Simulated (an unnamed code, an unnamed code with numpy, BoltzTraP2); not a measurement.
## Strain and the band edges of HgH2 (invented, rutile type)

Aim: how do the band edges of HgH2 (invented, rutile type) move and split under small strains? The cell was relaxed beforehand at this level; its volume lies 23.6 % under that of the starting entry.

Method: DFT PBEsol, scalar-relativistic, plane waves, PAW, in the unnamed code.

Most raw output is cut from this account.

**1. Set-up**

The structure is tetragonal, space group P4_2/mnm (No. 136). Conventional cell: a = 5.125 Å, b = 5.125 Å, c = 3.347 Å, α = 90.00°, β = 90.00°, γ = 90.00°. Nearest to Hg lie 2 H at 1.67 Å. Nearest to H lie 1 Hg at 1.67 Å. Farther neighbours are not listed.

**2. Tight relaxation**

The runs that follow take small differences, which need a base closer to rest than an ordinary relaxation gives.

The input, input.yaml:

```yaml
crystal:
  lattice:
    - [5.1252124248, 0.0, 0.0]
    - [0.0, 5.1252124248, 0.0]
    - [0.0, 0.0, 3.3471104426]
  atoms:
    - { symbol: Hg, position: [0.0, 0.0, 0.0] }
    - { symbol: Hg, position: [0.5, 0.5, 0.5] }
    - { symbol: H, position: [0.230380547, 0.230380547, 0.0] }
    - { symbol: H, position: [0.769619453, 0.769619453, 0.0] }
    - { symbol: H, position: [0.730380547, 0.269619453, 0.5] }
    - { symbol: H, position: [0.269619453, 0.730380547, 0.5] }
kpoints:
  mp_grid: { grid: [6, 6, 8] }
hamiltonian:
  xc: pbesol
scf:
  occupations: { method: fixed }
output:
  forces: true
  stress: true
  eigenvalues: true
relax:
  adjacent_minimum: "off"
  f_tol: 0.001
  max_steps: 60
  cell: { stress_tol: 0.01 }
```

The run is started by

```bash
> dft run input.yaml --threads 4 --pin off --max-ram 9216MiB --backend cpu --events-out ev --progress --plain --runs-dir out
```

Run time: 3 s. Hardware: 4 threads of Arm Neoverse V2, shared host; peak memory 0.43 GiB; 11 s of CPU time.

Little changed from the start: no atom moved by 0.005 Å and no cell edge by 0.1 %.

This step gave:

* free energy: -27396.8330 eV
* pressure: -0.003689 GPa
* energy per atom: -4566.1388 eV
* volume per atom: 14.65 Å³
* VBM k: 0, 0.3333, 0
* CBM k: 0.3333, 0.3333, -0.5
* gap on the ground-state mesh: 1.718 eV
* direct gap on the ground-state mesh: 2.604 eV

**3. Effective masses**

Central differences along 13 directions give the curvature at each extremum. Two step lengths are used, which the caption names.

input.yaml, the sections that differ from step 2:

```yaml
scf:
  occupations: { method: gaussian, width: 0.01 }
  n_extra_bands: 12
output:
  eigenvalues: true
  eigenstates:
    kpoints:
      - [0.38808326, 0.38808326, -0.5]
      - [0.394608883, 0.38808326, -0.5]
      - [0.38808326, 0.394608883, -0.5]
      - [0.38808326, 0.38808326, -0.495738327]
      - [0.392697572, 0.392697572, -0.5]
      - [0.392697572, 0.383468948, -0.5]
      - [0.392697572, 0.38808326, -0.496986542]
      - [0.392697572, 0.38808326, -0.503013458]
      [... 151 more points cut here ...]
checkpoint:
  read: start.run
  write: ck
  compress: false
  write_wavefunctions: false
  write_every: 100000
# crystal, kpoints, hamiltonian: as in step 2
# relax: removed
```

Wall time 4.7 s (4 threads); peak memory 0.47 GiB.

This step gave:

* gap: 1.639 eV
* least direct gap at the extrema: 2.615 eV

Principal masses from central differences at 0.008 and 0.03 1/Å; none where several bands meet, where no mass tensor could be fitted or where the gap at the point is too small for a parabola. Band extrema:

```csv
band,point,k1,k2,k3,valleys in the zone,degeneracy,E - E_VBM (eV),direct gap there (eV),m1 (m_e),m2 (m_e),m3 (m_e),DOS mass of one valley (m_e),conductivity mass (m_e),non-parabolicity (1/eV)
conduction,"(0.39,0.39,-0.5)",0.3881,0.3881,-0.5,4,1,1.639,2.615,0.161,0.17,1.29,0.328,0.233,-
conduction,Γ-Z 0.75,0,0,0.3771,2,1,2.047,2.948,0.185,0.261,0.261,0.233,0.23,-
valence,"(0.13,0.29,0)",0.1296,0.2947,0,8,1,0,2.977,0.119,9.93,53.7,3.98,0.351,0.44
```

The refined gap is 1.639 eV, 79 meV under the value on the ground-state mesh, which misses an extremum. Spin–orbit coupling is left out, and with these heavy atoms it can move the edges and change the masses.

**4. Strained cell: uniform, +0.5 %**

Uniform scaling of the cell gives the volume potentials and the stiffness against it.

The cell differs from the one that the last finished run ended in (a 5.125 → 5.151 Å, b 5.125 → 5.151 Å, c 3.347 → 3.364 Å).

The input, input.yaml:

```yaml
crystal:
  lattice:
    - [5.1508384869, 0.0, 0.0]
    - [0.0, 5.1508384869, 0.0]
    - [0.0, 0.0, 3.3638459948]
  atoms:
    - { symbol: Hg, position: [0.0, 0.0, 0.0] }
    - { symbol: Hg, position: [0.5, 0.5, 0.5] }
    - { symbol: H, position: [0.230380547, 0.230380547, 0.0] }
    - { symbol: H, position: [0.769619453, 0.769619453, 0.0] }
    - { symbol: H, position: [0.730380547, 0.269619453, 0.5] }
    - { symbol: H, position: [0.269619453, 0.730380547, 0.5] }
kpoints:
  mp_grid: { grid: [4, 4, 6] }
hamiltonian:
  xc: pbesol
scf:
  occupations: { method: gaussian, width: 0.01 }
  n_extra_bands: 8
output:
  forces: true
  stress: true
  eigenvalues: true
  eigenstates:
    kpoints:
      - [-0.38808326, -0.38808326, 0.5]
      - [-0.38808326, 0.38808326, 0.5]
      - [0.0, 0.0, -0.377051046]
      - [-0.129614018, -0.294748263, 0.0]
      - [-0.129614018, 0.294748263, 0.0]
      - [-0.294748263, -0.129614018, 0.0]
      - [0.294748263, -0.129614018, 0.0]
  write_potential: true
  volumetric_format: npy
relax:
  adjacent_minimum: "off"
  f_tol: 0.002
  max_steps: 30
```

Elapsed: 2.5 s, on 4 threads; peak memory 0.39 GiB; 8.6 s of CPU time.

Relaxation path:

```csv
step,energy less that of the first step (eV),largest force component (eV/Å)
1,0.0000,0.0764
2,-0.0019,0.0120
3,-0.0020,0.0000
```

The run keeps the 16 symmetry operations that it works with, so distortions that break them were not tested.

Final coordinates:

```
Hg H
1.0
     5.15084    0.00000    0.00000
     0.00000    5.15084    0.00000
     0.00000    0.00000    3.36385
Hg H
2 4
Cartesian
  0.0000 0.0000 0.0000
  2.5754 2.5754 1.6819
  1.1803 1.1803 0.0000
  3.9705 3.9705 0.0000
  3.7557 1.3951 1.6819
  1.3951 3.7557 1.6819
```

A gap read on the k-mesh alone can miss the band edges.

From the run's Fermi level; bands 1 to 22 are filled. Levels at the listed points:

```csv
k1,k2,k3,band 20 (eV),band 21 (eV),band 22 (eV),band 23 (eV),band 24 (eV),band 25 (eV)
-0.3881,-0.3881,0.5,-2.603,-2.242,-1.754,0.9058,1.664,3.741
-0.3881,0.3881,0.5,-2.603,-2.242,-1.754,0.9058,1.664,3.741
0,0,-0.3771,-2.256,-1.677,-1.677,1.309,4.397,5.662
-0.1296,-0.2947,0,-4.742,-2.663,-0.8177,2.234,4.58,6.325
-0.1296,0.2947,0,-4.742,-2.663,-0.8177,2.234,4.58,6.325
-0.2947,-0.1296,0,-4.742,-2.663,-0.8177,2.234,4.58,6.325
0.2947,-0.1296,0,-4.742,-2.663,-0.8177,2.234,4.58,6.325
```

The pressure is -0.18 GPa.

**5. Strained cell: uniform, -0.5 %**

The same strain reversed: the difference of the two runs gives the linear term.

The cell differs from the one that the last finished run ended in (a 5.151 → 5.100 Å, b 5.151 → 5.100 Å, c 3.364 → 3.330 Å).

input.yaml: that of step 4 with these lines changed.

```diff
@@ -2,5 +2,5 @@
   lattice:
-    - [5.1508384869, 0.0, 0.0]
-    - [0.0, 5.1508384869, 0.0]
-    - [0.0, 0.0, 3.3638459948]
+    - [5.0995863627, 0.0, 0.0]
+    - [0.0, 5.0995863627, 0.0]
+    - [0.0, 0.0, 3.3303748904]
   atoms:
```

Wall time 2.4 s (4 threads); peak memory 0.39 GiB; 8.4 s of CPU time.

Relaxation path:

```csv
step,energy less that of the first step (eV),largest force component (eV/Å)
1,0.0000,0.0772
2,-0.0019,0.0079
3,-0.0019,0.0001
```

The run keeps the 16 symmetry operations that it works with, so distortions that break them were not tested.

The relaxed structure:

```xyz
6
Lattice="5.0996 0.0000 0.0000 0.0000 5.0996 0.0000 0.0000 0.0000 3.3304" Properties=species:S:1:pos:R:3 pbc="T T T"
Hg    0.0000    0.0000    0.0000
Hg    2.5498    2.5498    1.6652
H     1.1810    1.1810    0.0000
H     3.9186    3.9186    0.0000
H     3.7308    1.3688    1.6652
H     1.3688    3.7308    1.6652
```

From the run's Fermi level; bands 1 to 22 are filled. Levels at the listed points:

```csv
k1,k2,k3,band 20 (eV),band 21 (eV),band 22 (eV),band 23 (eV),band 24 (eV),band 25 (eV)
-0.3881,-0.3881,0.5,-2.567,-2.278,-1.735,0.8335,1.638,3.726
-0.3881,0.3881,0.5,-2.567,-2.278,-1.735,0.8335,1.638,3.726
0,0,-0.3771,-2.202,-1.661,-1.661,1.246,4.505,5.73
-0.1296,-0.2947,0,-4.828,-2.714,-0.7185,2.183,4.658,6.351
-0.1296,0.2947,0,-4.828,-2.714,-0.7185,2.183,4.658,6.351
-0.2947,-0.1296,0,-4.828,-2.714,-0.7185,2.183,4.658,6.351
0.2947,-0.1296,0,-4.828,-2.714,-0.7185,2.183,4.658,6.351
```

The pressure is 0.22 GPa.

First to last step the energy falls by 0.002 eV; the largest move, 0.009 Å, is that of H4 and 3 other atoms alike.

**6. Strained cell: along x, +0.5 %**

A stretch along x gives the potentials and stresses for that axis.

The cell differs from the one that the last finished run ended in (a 5.100 → 5.151 Å, b 5.100 → 5.125 Å, c 3.330 → 3.347 Å).

input.yaml: that of step 5 with these lines changed.

```diff
@@ -2,5 +2,5 @@
   lattice:
-    - [5.0995863627, 0.0, 0.0]
-    - [0.0, 5.0995863627, 0.0]
-    - [0.0, 0.0, 3.3303748904]
+    - [5.1508384869, 0.0, 0.0]
+    - [0.0, 5.1252124248, 0.0]
+    - [0.0, 0.0, 3.3471104426]
   atoms:
```

Run time: 5.4 s. Hardware: 4 threads; peak memory 0.41 GiB.

The steps of the relaxation:

```csv
step,energy less that of the first step (eV),largest force component (eV/Å)
1,0.0000,0.0391
2,-0.0005,0.0060
3,-0.0005,0.0007
4,-0.0005,0.0009
5,-0.0005,0.0002
```

The run keeps the 8 symmetry operations that it works with, so distortions that break them were not tested.

The atoms that moved most (Å):

```csv
atom,dx,dy,dz,length
H5,-0.010,-0.003,0.000,0.010
H3,-0.010,0.003,0.000,0.010
H6,0.010,0.003,0.000,0.010
H4,0.010,-0.003,0.000,0.010
```

Final coordinates:

```xyz
6
Lattice="5.1508 0.0000 0.0000 0.0000 5.1252 0.0000 0.0000 0.0000 3.3471" Properties=species:S:1:pos:R:3 pbc="T T T"
Hg    0.0000    0.0000    0.0000
Hg    2.5754    2.5626    1.6736
H     1.1769    1.1842    0.0000
H     3.9739    3.9410    0.0000
H     3.7523    1.3784    1.6736
H     1.3985    3.7468    1.6736
```

From the run's Fermi level; bands 1 to 22 are filled. Levels at the listed points:

```csv
k1,k2,k3,band 20 (eV),band 21 (eV),band 22 (eV),band 23 (eV),band 24 (eV),band 25 (eV)
-0.3881,-0.3881,0.5,-2.577,-2.246,-1.741,0.887,1.657,3.749
-0.3881,0.3881,0.5,-2.577,-2.246,-1.741,0.887,1.657,3.749
0,0,-0.3771,-2.224,-1.675,-1.661,1.289,4.441,5.685
-0.1296,-0.2947,0,-4.765,-2.689,-0.7945,2.209,4.583,6.326
-0.1296,0.2947,0,-4.765,-2.689,-0.7945,2.209,4.583,6.326
-0.2947,-0.1296,0,-4.777,-2.672,-0.787,2.214,4.614,6.343
0.2947,-0.1296,0,-4.777,-2.672,-0.787,2.214,4.614,6.343
```

First to last step the energy falls by 0.001 eV; the largest move, 0.010 Å, is that of H5 and 3 other atoms alike.

**7. Strained cell: along x, -0.5 %**

The cell differs from the one that the last finished run ended in (a 5.151 → 5.100 Å).

input.yaml: that of step 6 with these lines changed.

```diff
@@ -2,3 +2,3 @@
   lattice:
-    - [5.1508384869, 0.0, 0.0]
+    - [5.0995863627, 0.0, 0.0]
     - [0.0, 5.1252124248, 0.0]
```

Run time: 5.3 s. Hardware: 4 threads; peak memory 0.41 GiB.

Relaxation path:

```csv
step,energy less that of the first step (eV),largest force component (eV/Å)
1,0.0000,0.0376
2,-0.0004,0.0050
3,-0.0004,0.0007
4,-0.0005,0.0009
5,-0.0005,0.0001
```

Forces are held to the 8 operations that the run works with; a distortion that breaks them can't arise in this run.

The atoms that moved most (Å):

```csv
atom,dx,dy,dz,length
H4,-0.010,0.004,0.000,0.011
H6,-0.010,-0.004,0.000,0.011
H3,0.010,-0.004,0.000,0.011
H5,0.010,0.004,0.000,0.011
```

The relaxed structure:

```xyz
6
Lattice="5.0996 0.0000 0.0000 0.0000 5.1252 0.0000 0.0000 0.0000 3.3471" Properties=species:S:1:pos:R:3 pbc="T T T"
Hg    0.0000    0.0000    0.0000
Hg    2.5498    2.5626    1.6736
H     1.1848    1.1767    0.0000
H     3.9148    3.9485    0.0000
H     3.7346    1.3859    1.6736
H     1.3650    3.7393    1.6736
```

From the run's Fermi level; bands 1 to 22 are filled. Levels at the listed points:

```csv
k1,k2,k3,band 20 (eV),band 21 (eV),band 22 (eV),band 23 (eV),band 24 (eV),band 25 (eV)
-0.3881,-0.3881,0.5,-2.592,-2.275,-1.749,0.8528,1.645,3.719
-0.3881,0.3881,0.5,-2.592,-2.275,-1.749,0.8528,1.645,3.719
0,0,-0.3771,-2.234,-1.678,-1.664,1.267,4.459,5.695
-0.1296,-0.2947,0,-4.804,-2.686,-0.7431,2.209,4.655,6.353
-0.1296,0.2947,0,-4.804,-2.686,-0.7431,2.209,4.655,6.353
-0.2947,-0.1296,0,-4.791,-2.704,-0.7511,2.204,4.624,6.334
0.2947,-0.1296,0,-4.791,-2.704,-0.7511,2.204,4.624,6.334
```

**8. Strained cell: along z, +0.5 %**

A stretch along z gives the potentials and stresses for that axis.

The cell differs from the one that the last finished run ended in (a 5.100 → 5.125 Å, c 3.347 → 3.364 Å).

input.yaml: that of step 7 with these lines changed.

```diff
@@ -2,5 +2,5 @@
   lattice:
-    - [5.0995863627, 0.0, 0.0]
+    - [5.1252124248, 0.0, 0.0]
     - [0.0, 5.1252124248, 0.0]
-    - [0.0, 0.0, 3.3471104426]
+    - [0.0, 0.0, 3.3638459948]
   atoms:
```

The job ended after 1.8 s (4 threads; peak memory 0.39 GiB; 6.2 s of CPU time).

From the run's Fermi level; bands 1 to 22 are filled. Levels at the listed points:

```csv
k1,k2,k3,band 20 (eV),band 21 (eV),band 22 (eV),band 23 (eV),band 24 (eV),band 25 (eV)
-0.3881,-0.3881,0.5,-2.618,-2.271,-1.762,0.872,1.652,3.712
-0.3881,0.3881,0.5,-2.618,-2.271,-1.762,0.872,1.652,3.712
0,0,-0.3771,-2.265,-1.681,-1.681,1.288,4.415,5.672
-0.1296,-0.2947,0,-4.768,-2.677,-0.7749,2.229,4.621,6.334
-0.1296,0.2947,0,-4.768,-2.677,-0.7749,2.229,4.621,6.334
-0.2947,-0.1296,0,-4.768,-2.677,-0.7749,2.229,4.621,6.334
0.2947,-0.1296,0,-4.768,-2.677,-0.7749,2.229,4.621,6.334
```

**9. Strained cell: along z, -0.5 %**

The opposite sign, so that central differences cancel the even orders.

The cell differs from the one that the last finished run ended in (c 3.364 → 3.330 Å).

input.yaml: that of step 8 with these lines changed.

```diff
@@ -4,3 +4,3 @@
     - [0.0, 5.1252124248, 0.0]
-    - [0.0, 0.0, 3.3638459948]
+    - [0.0, 0.0, 3.3303748904]
   atoms:
```

Run time: 1.8 s. Hardware: 4 threads; peak memory 0.38 GiB.

From the run's Fermi level; bands 1 to 22 are filled. Levels at the listed points:

```csv
k1,k2,k3,band 20 (eV),band 21 (eV),band 22 (eV),band 23 (eV),band 24 (eV),band 25 (eV)
-0.3881,-0.3881,0.5,-2.551,-2.249,-1.728,0.8683,1.65,3.757
-0.3881,0.3881,0.5,-2.551,-2.249,-1.728,0.8683,1.65,3.757
0,0,-0.3771,-2.192,-1.659,-1.659,1.269,4.487,5.72
-0.1296,-0.2947,0,-4.801,-2.699,-0.7633,2.189,4.616,6.343
-0.1296,0.2947,0,-4.801,-2.699,-0.7633,2.189,4.616,6.343
-0.2947,-0.1296,0,-4.801,-2.699,-0.7633,2.189,4.616,6.343
0.2947,-0.1296,0,-4.801,-2.699,-0.7633,2.189,4.616,6.343
```

**10. Deformation potentials**

Levels of different cells share no zero. Differences between bands need none; single edges are taken against the potential at the nuclei and a deep semicore band.

This step: DFT PBEsol, scalar-relativistic, plane waves, PAW (unnamed code with numpy post-processing).

This step gave:

- modulus for uniform scaling (Voigt): 13.3 GPa
- conduction volume potential: 1.61 eV, from the deepest semicore band
- valence volume potential: -4.11 eV, from the deepest semicore band
- longitudinal constants: 17, 17, 22.6 GPa, along x, y and z of the run's Cartesian frame, ions relaxed
- effective acoustic potentials: 1.53, 4.13 eV, electrons and holes, as the scattering model takes them: the volume part, with a shear part where a uniaxial potential or b and d were obtained; below cubic symmetry the r.m.s. over the strain directions that were run, each counted once
- bulk modulus: 13.3 GPa
- volume deformation potential of the gap: 5.719 eV, dE_gap/dlnV
- pressure coefficient of the gap: -456.5 meV/GPa

Central differences at +-0.005; hydro per unit volume strain; mean over a degenerate set; potential at the nuclei: smooth potential under a Gaussian of 0.2 Å, mean over atoms; neither reference gives absolute potentials. Deformation, by row:

```csv
strain,band,point,kx (Å⁻¹),ky (Å⁻¹),kz (Å⁻¹),"dE/d(strain), from the electrostatic potential at the nuclei (eV)",the same from the deepest semicore band (eV),lowest branch less the mean (eV),highest branch less the mean (eV)
hydro,conduction,"(0.39,0.39,-0.5)",-0.476,-0.476,-0.939,1.053,1.61,-,-
hydro,conduction,Γ-Z 0.75,0,0,-0.708,0.739,1.295,-,-
hydro,valence,"(0.13,0.29,0)",-0.159,-0.361,0,-4.666,-4.11,-,-
xx,conduction,"(0.39,0.39,-0.5)",-0.476,-0.476,-0.939,1.292,2.067,-,-
xx,conduction,Γ-Z 0.75,0,0,-0.708,0.066,0.842,-,-
xx,valence,"(0.13,0.29,0)",-0.159,-0.361,0,-7.267,-6.491,-,-
xx,valence,"(0.13,0.29,0)",-0.361,-0.159,0,-5.719,-4.944,-,-
zz,conduction,"(0.39,0.39,-0.5)",-0.476,-0.476,-0.939,0.549,0.661,-,-
zz,conduction,Γ-Z 0.75,0,0,-0.708,2.047,2.159,-,-
zz,valence,"(0.13,0.29,0)",-0.159,-0.361,0,-0.978,-0.866,-,-
```

One per cent more volume, by uniform scaling, moves the gap of 1.64 eV by +57 meV.

**11. Summary of results**

- modulus for uniform scaling (Voigt): 13.3 GPa
- conduction volume potential: 1.61 eV, from the deepest semicore band
- valence volume potential: -4.11 eV, from the deepest semicore band
- longitudinal constants: 17, 17, 22.6 GPa, along x, y and z of the run's Cartesian frame, ions relaxed
- effective acoustic potentials: 1.53, 4.13 eV, electrons and holes, as the scattering model takes them: the volume part, with a shear part where a uniaxial potential or b and d were obtained; below cubic symmetry the r.m.s. over the strain directions that were run, each counted once
- bulk modulus: 13.3 GPa
- volume deformation potential of the gap: 5.719 eV, dE_gap/dlnV
- pressure coefficient of the gap: -456.5 meV/GPa

The gap changes by 5.72 eV per unit of uniform volume strain, and by -456 meV per GPa of hydrostatic pressure. Uniform shrinking of the cell narrows the gap. Differences between bands need no reference. Shifts of a single edge depend on the reference, and neither one used here is absolute. Spin–orbit coupling is left out, which can shift and split bands of the heavier elements. The structure was built on a prototype and is not known to exist; its stability against other structures was not tested. A valley off the symmetry points is so flat that its masses mean little at room temperature. Below cubic symmetry pressure strains the axes unequally, so the pressure coefficient is built from the potentials along the axes and differs from −a/B.

[Launcher and loader lines and one remark on files are left out of these logs.]

[Logs are printed without paths, hosts, clocks, repeated set-up lines and the standing remarks that a program may print on its own settings, such as how far it seeks lower states.]

[Hosts, paths, dates, database ids (printed as entryN), source tags and the programs' standing remarks are cut or masked in the printed files.]
